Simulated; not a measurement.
# Band extrema and thermoelectric coefficients of Al3GaAs4 (ordered alloy, x = 0.25, cubic ordering, run in its primitive cell, cell built by hand)

Wanted: the gap, valleys, effective masses and constant-relaxation-time transport of Al3GaAs4 (ordered alloy, x = 0.25, cubic ordering, run in its primitive cell, cell built by hand).

Method: DFT r2SCAN, scalar-relativistic, plane waves, PAW; PAW set soft_1.

The structure was built from a prototype and need not be the compound's stable phase.

### Step 1. The starting structure

The structure is cubic, space group P-43m (No. 215). Conventional cell: a = 5.659 Å, b = 5.659 Å, c = 5.659 Å, α = 90.00°, β = 90.00°, γ = 90.00°. Nearest to Ga lie 4 As at 2.45 Å. Al has 4 As at 2.45 Å nearest. As has 1 Ga at 2.45 Å and 3 Al at 2.45 Å nearest. Farther neighbours are not listed.

Coordinates:

```cif
data_structure
_symmetry_space_group_name_H-M 'P-43m'
_symmetry_Int_Tables_number 215
_cell_length_a 5.6590
_cell_length_b 5.6590
_cell_length_c 5.6590
_cell_angle_alpha 90.000
_cell_angle_beta 90.000
_cell_angle_gamma 90.000
_cell_volume 181.23
loop_
_atom_site_label
_atom_site_type_symbol
_atom_site_symmetry_multiplicity
_atom_site_Wyckoff_symbol
_atom_site_fract_x
_atom_site_fract_y
_atom_site_fract_z
_atom_site_occupancy
Ga1 Ga 1 a 0.00000 0.00000 0.00000 1
Al1 Al 3 c 0.00000 0.50000 0.50000 1
As1 As 4 e 0.25000 0.25000 0.25000 1
```

### Step 2. A first look on a coarse mesh

A coarse mesh with broad smearing shows cheaply whether there is a gap and how far the cell is from rest. The later settings follow from it.

Contents of input.yaml:

```yaml
crystal:
  lattice:
    - [5.659, 0.0, 0.0]
    - [0.0, 5.659, 0.0]
    - [0.0, 0.0, 5.659]
  atoms:
    - { symbol: Ga, position: [0.0, 0.0, 0.0] }
    - { symbol: Al, position: [0.0, 0.5, 0.5] }
    - { symbol: Al, position: [0.5, 0.0, 0.5] }
    - { symbol: Al, position: [0.5, 0.5, 0.0] }
    - { symbol: As, position: [0.25, 0.25, 0.25] }
    - { symbol: As, position: [0.25, 0.75, 0.75] }
    - { symbol: As, position: [0.75, 0.25, 0.75] }
    - { symbol: As, position: [0.75, 0.75, 0.25] }
kpoints:
  mp_grid: { grid: [4, 4, 4] }
hamiltonian:
  xc: r2scan
  pseudopotentials: { kind: paw, paw: { folder: soft_1 } }
scf:
  occupations: { method: gaussian, width: 0.1 }
output:
  forces: true
  stress: true
  eigenvalues: true
```

Launch:

```sh
$ dft run input.yaml --threads 4 --pin off --max-ram 9216MiB --backend cpu --events-out ev --progress --plain --runs-dir out
```

Numbers of over 12 decimals in the logs are rounded to 6 here.

Log:

```text
Engine: dft, x86_64-unknown-linux-gnu
Pseudopotentials: kind: paw
Pseudopotential: Ga, paw, valence charge 13, recommended cutoff 500 eV (meta_gga), soft_1/Ga.paw
Pseudopotential: Al, paw, valence charge 3, recommended cutoff 500 eV (meta_gga), soft_1/Al.paw
Pseudopotential: As, paw, valence charge 15, recommended cutoff 500 eV (meta_gga), soft_1/As.paw
Functional definition: r2SCAN
  parameter k0 = 0.174
  parameter k1 = 0.065
  parameter a1 = 4.9479
  exchange = r2scan_x(k0 = k0, k1 = k1, a1 = a1)
  correlation = r2scan_c
Crystal: 8 atoms, lattice volume = 181.225 Å³
Basis set: ecut = 500 eV, 4625 PW (Γ), exchange–correlation on 180×180×180 points (64 copies of the dense FFT grid, shifted against one another)
Bands: 50, of which v1, the nominal top of the filled ones, is band 41 counted from 1 (40 counted from 0)
Symmetry: 24 space group operations
Space group: P-43m (ITA 215), of the structure as read, at distance tolerance 5.7e-5 Å
k-points: 10 of 64 (time reversal used)
Non-local potential: Ga, projectors of the file, l = 0: 2, l = 1: 2, l = 2: 3, l = 3: 1
Non-local potential: Al, projectors of the file, l = 0: 2, l = 1: 2, l = 2: 1
Non-local potential: As, projectors of the file, l = 0: 2, l = 1: 2, l = 2: 3, l = 3: 1
PAW form: soft (Blöchl's): semilocal exchange-correlation on the pseudo side does not see the compensation charge
PAW frozen core: Ga, regenerated for the run's functional (the file was generated under x = pbe(κ = 0.804, μ = 0.219515), c = pbe(β = 0.066725))
PAW frozen core: Al, regenerated for the run's functional (the file was generated under x = pbe(κ = 0.804, μ = 0.219515), c = pbe(β = 0.066725))
PAW frozen core: As, regenerated for the run's functional (the file was generated under x = pbe(κ = 0.804, μ = 0.219515), c = pbe(β = 0.066725))
PAW one-centre angular grid: Ga, 590 points (default); XC on 160 Gauss nodes
PAW one-centre angular grid: Al, 302 points (default); XC on 160 Gauss nodes
PAW one-centre angular grid: As, 590 points (default); XC on 160 Gauss nodes
Initial density: superposition of atomic densities (chi_scale 0.1, normalization cell, long waves kept (reshape's long-wave potential 0.01 eV rms))
Initial wavefunctions: pseudopotential atomic-orbital guess
Functional: x = r2scan, c = r2scan; τ floored in thin density (d = 2e-4 eV/Å³)
SCF iter   1: F=—  HF=-24874.588291 eV  |F-HF|=—  |Δ(HF+E_count)|=         —  Δρ=4.30e-2  dr2=2.88e0  dr2_τ=4.09e-2  ethr=3.10e-3  ⟨swp⟩=7.7  Hψ=2028  notcnv=0
preconditioner: auto → Resta (q_TF=auto, 2.391 Å⁻¹)  ε∞=3.2  [insulator: Δε(μ)=1.590 eV  Ē_g=11.987 eV  σ=0.100 eV  W_gap=1.00  n_scr=32 (ndim 8)  ℏωp=17.9 eV  f_vac=0.000  D(μ)=0.00/eV (n_scr^D=0)  ε∞_Penn≈3.2]
SCF iter   2: F=—  HF=-24874.464700 eV  |F-HF|=—  |Δ(HF+E_count)|=   1.24e-1  Δρ=2.42e-2  dr2=9.18e-1  dr2_τ=5.90e-3  ethr=3.10e-3  ⟨swp⟩=2.8  Hψ=713  notcnv=0  defer=33
SCF iter   3: F=—  HF=-24874.550232 eV  |F-HF|=—  |Δ(HF+E_count)|=   8.55e-2  Δρ=5.31e-3  dr2=5.77e-2  dr2_τ=8.17e-4  ethr=1.12e-3  ⟨swp⟩=3.6  Hψ=956  notcnv=0  defer=33
SCF iter   4: F=—  HF=-24874.506043 eV  |F-HF|=—  |Δ(HF+E_count)|=   4.42e-2  Δρ=2.34e-3  dr2=7.01e-3  dr2_τ=7.13e-5  ethr=7.04e-5  ⟨swp⟩=2.2  Hψ=936  notcnv=0  defer=33
SCF iter   5: F=—  HF=-24874.510016 eV  |F-HF|=—  |Δ(HF+E_count)|=   3.97e-3  Δρ=7.70e-4  dr2=1.01e-3  dr2_τ=2.08e-5  ethr=8.55e-6  ⟨swp⟩=2.0  Hψ=877  notcnv=0  defer=33
SCF iter   6: F=—  HF=-24874.508471 eV  |F-HF|=—  |Δ(HF+E_count)|=   1.54e-3  Δρ=2.22e-4  dr2=6.81e-5  dr2_τ=1.55e-6  ethr=1.24e-6  ⟨swp⟩=2.0  Hψ=877  notcnv=0  defer=33
SCF iter   7: F=—  HF=-24874.508475 eV  |F-HF|=—  |Δ(HF+E_count)|=   3.23e-6  Δρ=6.58e-5  dr2=9.15e-6  dr2_τ=1.43e-7  ethr=8.31e-8  ⟨swp⟩=2.0  Hψ=910  notcnv=0  defer=33
SCF iter   8: F=—  HF=-24874.508476 eV  |F-HF|=—  |Δ(HF+E_count)|=   1.27e-6  Δρ=1.19e-5  dr2=3.84e-7  dr2_τ=3.75e-9  ethr=1.12e-8  ⟨swp⟩=2.0  Hψ=877  notcnv=0  defer=33
SCF iter   9: F=-24874.508476 eV  HF=-24874.508476 eV  |F-HF|=3.21e-9  |Δ(HF+E_count)|=   1.34e-7  Δρ=3.52e-6  dr2=2.28e-8  dr2_τ=3.85e-10  ethr=1.22e-10  ⟨swp⟩=12.5  Hψ=2418  notcnv=0
SCF 1 converged in 9 iterations: F = -24874.508476 eV  dr2 = 2.28e-8
  greatest PAW one-centre occupation: 0.999 electrons in one spin orbital (limit 2), on the As atom at site 5 (counted from 0), in its partial waves of l = 2
SCF converged after 9 iterations
Free energy (F): -24874.508476 eV
Harris-Foulkes:  -24874.508476 eV  (|F-HF|=3.21e-9)
Internal energy: -24874.508476 eV  (E = F + TS)
E sigma→0 (E₀):  -24874.508476 eV
Fermi energy:    7.113134 eV
--- Per-component energies (eV) ---
  E_band       = -1194.771738
  E_kinetic    = 573.240421
  E_local      = -11242.609874  (includes V_loc(G=0)·N_el)
  E_nonlocal   = -1635.250278
  E_hartree    = 6240.136647
  E_xc         = -428.887881
  E_vxc        = -467.042395  (∫ρ·V_xc dr)
  E_paw        = -11530.215380  (= ΣΔE_a)
  E_vpaw       = -926.311252  (= ΣTr[D̂ρ^β])
  E_aug_tail   = 0.000112  (compensation charges beyond the density's cutoff)
  E_vtau       = 22.922741  (kinetic-family band-sum trace: ∫τ·v_τ [+ j·A + Jᵃ·Aᵃ] dr)
  E_ewald      = -6844.259276
  E_core_change = -6.662967  (= ΣΔE_core)
  E_smearing   = -0.000000  (= −TS)
  E_closure    = -0.000000  (closes the sum)
  Σ components = -24874.508476   (vs F -24874.508476, Δ=0.00e0)
--- Forces (eV/Å), atoms counted from 1 ---
  atom   1  Ga    -0.00000000     0.00000000    -0.00000000
  atom   2  Al    -0.00000000     0.00000000     0.00000000
  atom   3  Al    -0.00000000     0.00000000     0.00000000
  atom   4  Al    -0.00000000     0.00000000    -0.00000000
  atom   5  As     0.02933949     0.02933949     0.02933949
  atom   6  As     0.02933949    -0.02933949    -0.02933949
  atom   7  As    -0.02933949     0.02933949    -0.02933949
  atom   8  As    -0.02933949    -0.02933949     0.02933949
  max |Σ_I F_I| component: 1.18e-16 eV/Å
--- Stress (GPa, compression-positive) ---
        0.624372      -0.000000      -0.000000
        0.000000       0.624372      -0.000000
       -0.000000      -0.000000       0.624372
  P = ⅓ Tr σ = 0.6244 GPa (6.244 kbar)
--- Band table (eV; the first three rows and the last of 10) ---
  k-point 0: bands = [... 37 lower, 3.9756, 6.3309, 6.3309, 6.3309, 8.0643, 8.1437, 8.1437, 8.1437, ... 5 higher]
  k-point 1: bands = [... 37 lower, 4.2034, 4.9119, 5.7922, 5.7922, 8.3550, 9.1142, 9.2238, 9.2238, ... 5 higher]
  k-point 2: bands = [... 37 lower, 4.8155, 4.8155, 4.9320, 4.9320, 9.0251, 9.2415, 10.3190, 10.4816, ... 5 higher]
  k-point 9: bands = [... 37 lower, 5.4125, 5.4524, 5.4524, 5.4524, 7.8884, 8.9521, 8.9521, 8.9521, ... 5 higher]
```

Run time: 10 s. Hardware: 4 threads of Intel Xeon at 2.50GHz (Skylake/Cascade Lake), shared host; peak memory 0.85 GiB.

Numbers from this step:

| Item | Value |
| --- | --- |
| free energy | -24874.5085 eV |
| pressure | 0.6244 GPa |
| energy per atom | -3109.3136 eV |
| volume per atom | 22.65 Å³/atom |
| VBM k | 0, 0, 0 |
| CBM k | -0.5, -0.5, -0.5 |
| gap on the ground-state mesh | 1.558 eV |
| direct gap on the ground-state mesh | 1.733 eV |

The cell starts near rest (0.6 GPa), and the mesh shows a gap of 1.56 eV.

### Step 3. Relaxation

Band edges move by tens of meV for each per cent of volume, so cell and ions are relaxed before anything is read from the bands.

Changes to input.yaml since step 2:

```diff
@@ -20,3 +20,3 @@
 scf:
-  occupations: { method: gaussian, width: 0.1 }
+  occupations: { method: gaussian, width: 0.02 }
 output:
@@ -25 +25,10 @@
   eigenvalues: true
+  write_density: true
+  write_potential: true
+  elf: true
+  volumetric_format: npy
+relax:
+  adjacent_minimum: "off"
+  f_tol: 0.005
+  max_steps: 80
+  cell: { stress_tol: 0.05 }
```

Log:

```text
[...]
Crystal: 8 atoms, lattice volume = 181.225 Å³
Basis set: ecut = 500 eV, 4625 PW (Γ), exchange–correlation on 180×180×180 points (64 copies of the dense FFT grid, shifted against one another)
Bands: 50, of which v1, the nominal top of the filled ones, is band 41 counted from 1 (40 counted from 0)
Symmetry: 24 space group operations
[...]
k-points: 10 of 64 (time reversal used)
[...]
SCF iter   1: F=—  HF=-24874.588336 eV  |F-HF|=—  |Δ(HF+E_count)|=         —  Δρ=4.30e-2  dr2=2.88e0  dr2_τ=4.09e-2  ethr=3.10e-3  ⟨swp⟩=7.4  Hψ=2007  notcnv=0
[...]
SCF iter   9: F=-24874.508476 eV  HF=-24874.508476 eV  |F-HF|=2.13e-9  |Δ(HF+E_count)|=   1.28e-7  Δρ=3.49e-6  dr2=2.22e-8  dr2_τ=3.63e-10  ethr=1.22e-10  ⟨swp⟩=16.1  Hψ=3578  notcnv=0
SCF 1 converged in 9 iterations: F = -24874.508476 eV  dr2 = 2.22e-8
[...]
relax step   1: F+E_penalty+E_count = -24874.50847596 eV  Δ(F+E_penalty+E_count) = +0.000e0 eV  max|allowed force component| = 2.934e-2 eV/Å  Δτ_max = 0.0000 Å  P = +0.624 GPa  Ω = 181.225 Å³  (9 SCF iters, dr2 threshold 1.00e-7 eV, accepted)
Crystal: 8 atoms, lattice volume = 182.663 Å³
Basis set: ecut = 500 eV, 4697 PW (Γ), exchange–correlation on 180×180×180 points (64 copies of the dense FFT grid, shifted against one another)
[...]
iter 1 solved again at ethr=5.03e-7 eV; its pass at ethr=3.10e-3 eV (dr2=4.13e-4 eV) is discarded
[...]
SCF iter   6: F=-24874.511587 eV  HF=-24874.511587 eV  |F-HF|=1.26e-8  |Δ(HF+E_count)|=   1.05e-7  Δρ=3.15e-6  dr2=3.15e-8  dr2_τ=4.11e-10  ethr=9.76e-10  ⟨swp⟩=11.7  Hψ=3957  notcnv=0
SCF 2 converged in 6 iterations: F = -24874.511587 eV  dr2 = 3.15e-8
[...]
relax step   2: F+E_penalty+E_count = -24874.51158709 eV  Δ(F+E_penalty+E_count) = -3.111e-3 eV  max|allowed force component| = 1.718e-3 eV/Å  Δτ_max = 0.0043 Å  P = +0.021 GPa  Ω = 182.663 Å³  energy of the carried Pulay correction = -1.760e-4 eV  (6 SCF iters, dr2 threshold 8.00e-7 eV, accepted)
[...]
SCF iter   1: F=—  HF=-24874.511762 eV  |F-HF|=—  |Δ(HF+E_count)|=         —  Δρ=2.02e-5  dr2=6.10e-8  dr2_τ=1.22e-8  ethr=2.07e-7  ⟨swp⟩=3.0  Hψ=3180  notcnv=0
eigensolver tolerance schedule: the retry pair's looser diagonalisation over-reported the residual by 2780.55 of it (diagonalisation noise at 0.23 of the residual, at the tolerance the schedule requests for it); recorded, not acted on — ethr = c·dr2/N_el stays at c = 1.0e-1
[...]
SCF iter   2: F=—  HF=-24874.511756 eV  |F-HF|=—  |Δ(HF+E_count)|=   6.87e-6  Δρ=1.09e-5  dr2=2.99e-8  dr2_τ=3.45e-8  ethr=7.44e-11  ⟨swp⟩=2.8  Hψ=1003  notcnv=0
[...]
SCF iter   5: F=-24874.511757 eV  HF=-24874.511757 eV  |F-HF|=2.91e-11  |Δ(HF+E_count)|=  5.93e-10  Δρ=1.63e-7  dr2=6.67e-11  dr2_τ=5.43e-13  ethr=1.00e-12  ⟨swp⟩=7.1  Hψ=2230  notcnv=0
SCF 3 converged in 5 iterations: F = -24874.511757 eV  dr2 = 6.67e-11
relax step   3: F+E_penalty+E_count = -24874.51175697 eV  Δ(F+E_penalty+E_count) = -1.699e-4 eV  max|allowed force component| = 1.719e-3 eV/Å  Δτ_max = 0.0000 Å  P = +0.022 GPa  Ω = 182.663 Å³  stress off target by 2.18e-2 GPa  SCF on the basis re-selected at this cell (its energy is not comparable with the rows above)  (5 SCF iters)
basis re-selected at this cell: Δ(F+E_penalty+E_count) = -1.699e-4 eV, ΔP = +0.000 GPa vs the last step (what re-selecting the basis moved, of the pressure what is left beyond the Pulay correction that the steps carried, after the strain that the cell walked since its last selection, with what the two solves' SCF thresholds leave and, on support functions, any second-order correction that the steps lacked; it is no m [...]
SCF converged after 5 iterations
Free energy (F): -24874.511757 eV
[...]
Internal energy: -24874.511757 eV  (E = F + TS)
E sigma→0 (E₀):  -24874.511757 eV
Fermi energy:    7.001347 eV
[...]
--- Forces (eV/Å), atoms counted from 1 ---
  atom   1  Ga     0.00000000     0.00000000    -0.00000000
  atom   2  Al     0.00000000     0.00000000    -0.00000000
  atom   3  Al     0.00000000     0.00000000    -0.00000000
  atom   4  Al     0.00000000     0.00000000    -0.00000000
  atom   5  As    -0.00171916    -0.00171916    -0.00171916
  atom   6  As    -0.00171916     0.00171916     0.00171916
  atom   7  As     0.00171916    -0.00171916     0.00171916
  atom   8  As     0.00171916     0.00171916    -0.00171916
  max |Σ_I F_I| component: 8.48e-17 eV/Å
--- Stress (GPa, compression-positive) ---
        0.021846      -0.000000       0.000000
       -0.000000       0.021846       0.000000
        0.000000       0.000000       0.021846
  P = ⅓ Tr σ = 0.0218 GPa (0.218 kbar)
--- Band table (eV; the first three rows and the last of 10) ---
  k-point 0: bands = [... 37 lower, 3.9025, 6.2389, 6.2389, 6.2389, 7.9399, 8.0676, 8.0676, 8.0676, ... 5 higher]
  k-point 1: bands = [... 37 lower, 4.1322, 4.8164, 5.7069, 5.7069, 8.2689, 9.0085, 9.1378, 9.1378, ... 5 higher]
  k-point 2: bands = [... 37 lower, 4.7426, 4.7426, 4.8515, 4.8515, 8.9276, 9.1532, 10.2024, 10.3686, ... 5 higher]
  k-point 9: bands = [... 37 lower, 5.3188, 5.3786, 5.3786, 5.3786, 7.7635, 8.8319, 8.8319, 8.8319, ... 5 higher]
--- Relaxed structure (2 steps of the walk, 2 accepted, 1 SCFs on fresh bases) ---
  F+E_penalty+E_count = -24874.51175697 eV   max|allowed force component| = 1.719e-3 eV/Å   (the final SCF, on the basis selected at the relaxed cell)
  cell:  # Å, volume = 182.6634 Å³
    - [5.673929, 0, 0]
    - [0, 5.673929, 0]
    - [0, 0, 5.673929]
  atoms:
    - { symbol: Ga, position: [0, 0, 0] }
    - { symbol: Al, position: [0, 0.5, 0.5] }
    - { symbol: Al, position: [0.5, 0, 0.5] }
    - { symbol: Al, position: [0.5, 0.5, 0] }
    - { symbol: As, position: [0.250440, 0.250440, 0.250440] }
    - { symbol: As, position: [0.250440, 0.749560, 0.749560] }
    - { symbol: As, position: [0.749560, 0.250440, 0.749560] }
    - { symbol: As, position: [0.749560, 0.749560, 0.250440] }
```

Elapsed: 31 s, on 4 threads; peak memory 0.91 GiB.

Relaxation path:

```csv
step,energy less that of the first step (eV),largest force component (eV/Å),pressure (GPa),volume (Å³)
1,0.0000,0.0293,0.62,181.23
2,-0.0031,0.0017,0.02,182.66
3*,-0.0033,0.0017,0.02,182.66
```

Relaxation steps marked * repeat the geometry before them on a plane-wave basis chosen anew for their cell, so energy and pressure can jump there.

Forces are held to the 24 operations that the run works with; a distortion that breaks them can't arise in this run.

```csv
"conventional cell, symmetrised",before,after,change
a (Å),5.659,5.674,+0.3 %
b (Å),5.659,5.674,+0.3 %
c (Å),5.659,5.674,+0.3 %
volume (Å³/atom),22.65,22.83,+0.8 %
```

Numbers from this step:

| Item | Value |
| --- | --- |
| free energy | -24874.5118 eV |
| pressure | 0.02185 GPa |
| energy per atom | -3109.3140 eV |
| volume per atom | 22.83 Å³/atom |
| gap on the ground-state mesh | 1.525 eV |
| direct gap on the ground-state mesh | 1.701 eV |

Electrostatic potential energy in the ac plane at fractional y = 1.000, with atoms of Ga and Al within 0.2 Å of it. With pseudopotentials it is smooth inside the atoms' cores, unlike the true potential.

Values in eV, 16 rows by 16 columns, each cell a mean:
```
18 14 -1  4  9 10 11 11 11 11 10 10  7  0  4 18
 8  0  0  6  9 10 10 11 11 10 10  9  8  4 -2  4
-1  1  5  8  9  9 10 10 10 10 10  9  8  7  4  0
 7  8  8  8  8  9  9  8  8  8  9  9  8  8  8  7
10 10  9  9  8  8  6  4  3  5  7  8  9  9  9 10
10 10 10  9  8  5 -2 -7 -8 -5  2  7  9 10 10 10
11 11 10  9  7  1 -8 -2  2 -6 -5  5  8 10 10 11
11 11 10  9  7 -2 -7 11 16  2 -8  3  8 10 11 11
11 11 10  9  7 -1 -8  5 11 -2 -7  4  8 10 11 11
11 10 10  9  8  3 -6 -8 -7 -8 -2  6  9 10 10 11
10 10 10  9  8  7  3 -1 -2  1  5  8  9  9 10 10
 9  9  9  9  8  8  8  7  7  7  8  8  8  9  9  9
 3  5  7  8  9  9  9  9  9  9  9  9  8  8  6  4
 0 -2  2  7  9 10 10 10 10 10 10  9  8  5  0 -1
16  9 -2  5  9 10 10 11 11 11 10 10  8  1  0 14
18 16  0  3  9 10 11 11 11 11 10 10  7 -1  8 18
```
Columns run along a (5.7 Å; values clipped at the 3rd and 97th percentile), rows up along c (5.7 Å). Atoms in or near the plane, at fractional coordinates: Ga at (0.00, 0.00), Al at (0.50, 0.50).

ELF in the ac plane at fractional y = 1.000, with atoms of Ga and Al within 0.2 Å of it. It is the smooth field of the valence electrons, not physical close to the nuclei.

Ten even steps from '_' (0.02) to '@' (0.72), each cell a mean:
```
__..------..__________::----::__
..::==++++--..______::--++++--::
--==++##**++--....::==**##**++--
--==**######**----==**######++--
..::==**%%@@%%**++##@@%%##**--::
__..::++%%@@@@++--##@@@@**==::__
____..--++##++..__::####==::____
______..==++....==__--++--..____
______::==**--__....++**--..____
____::==##@@%%--..++@@%%**--..__
__..==**%%@@@@**++##@@@@##++--..
::--++##%%%%##====++%%%%##**++--
--==**####**==::..--++**####++--
::--==**++==::____..::==**++==--
__..--==--..________..::====::..
..__::--::____________..----..__
```
Columns run along a (5.7 Å), rows up along c (5.7 Å). Atoms in or near the plane, at fractional coordinates: Ga at (0.00, 0.00), Al at (0.50, 0.50).

Valence density in the ac plane at fractional y = 1.000, with atoms of Ga and Al within 0.2 Å of it. It is the smooth field of the valence electrons, not physical close to the nuclei.

Ten steps, logarithmic in the rise over the least value, from '0' (0 e/Å³) to '9' (37 e/Å³), each cell a mean:
```
8520000000000137
4210000000000113
1100000000000011
0000000000000000
0000000000000000
0000000000000000
0000000000000000
0000000000000000
0000000000000000
0000000000000000
0000000000000000
0000000000000000
0000000000000000
2110000000000012
6410000000000125
9620000000000148
```
Columns run along a (5.7 Å), rows up along c (5.7 Å). Atoms in or near the plane, at fractional coordinates: Ga at (0.00, 0.00), Al at (0.50, 0.50).

[end of part 1 of 3]

[Launcher and loader lines and one remark on files are left out of these logs.]

[Logs are printed without paths, hosts, clocks, repeated set-up lines and the standing remarks that a program may print on its own settings, such as how far it seeks lower states.]

[Hosts, paths, dates, database ids (printed as entryN), source tags and the programs' standing remarks are cut or masked in the printed files.]
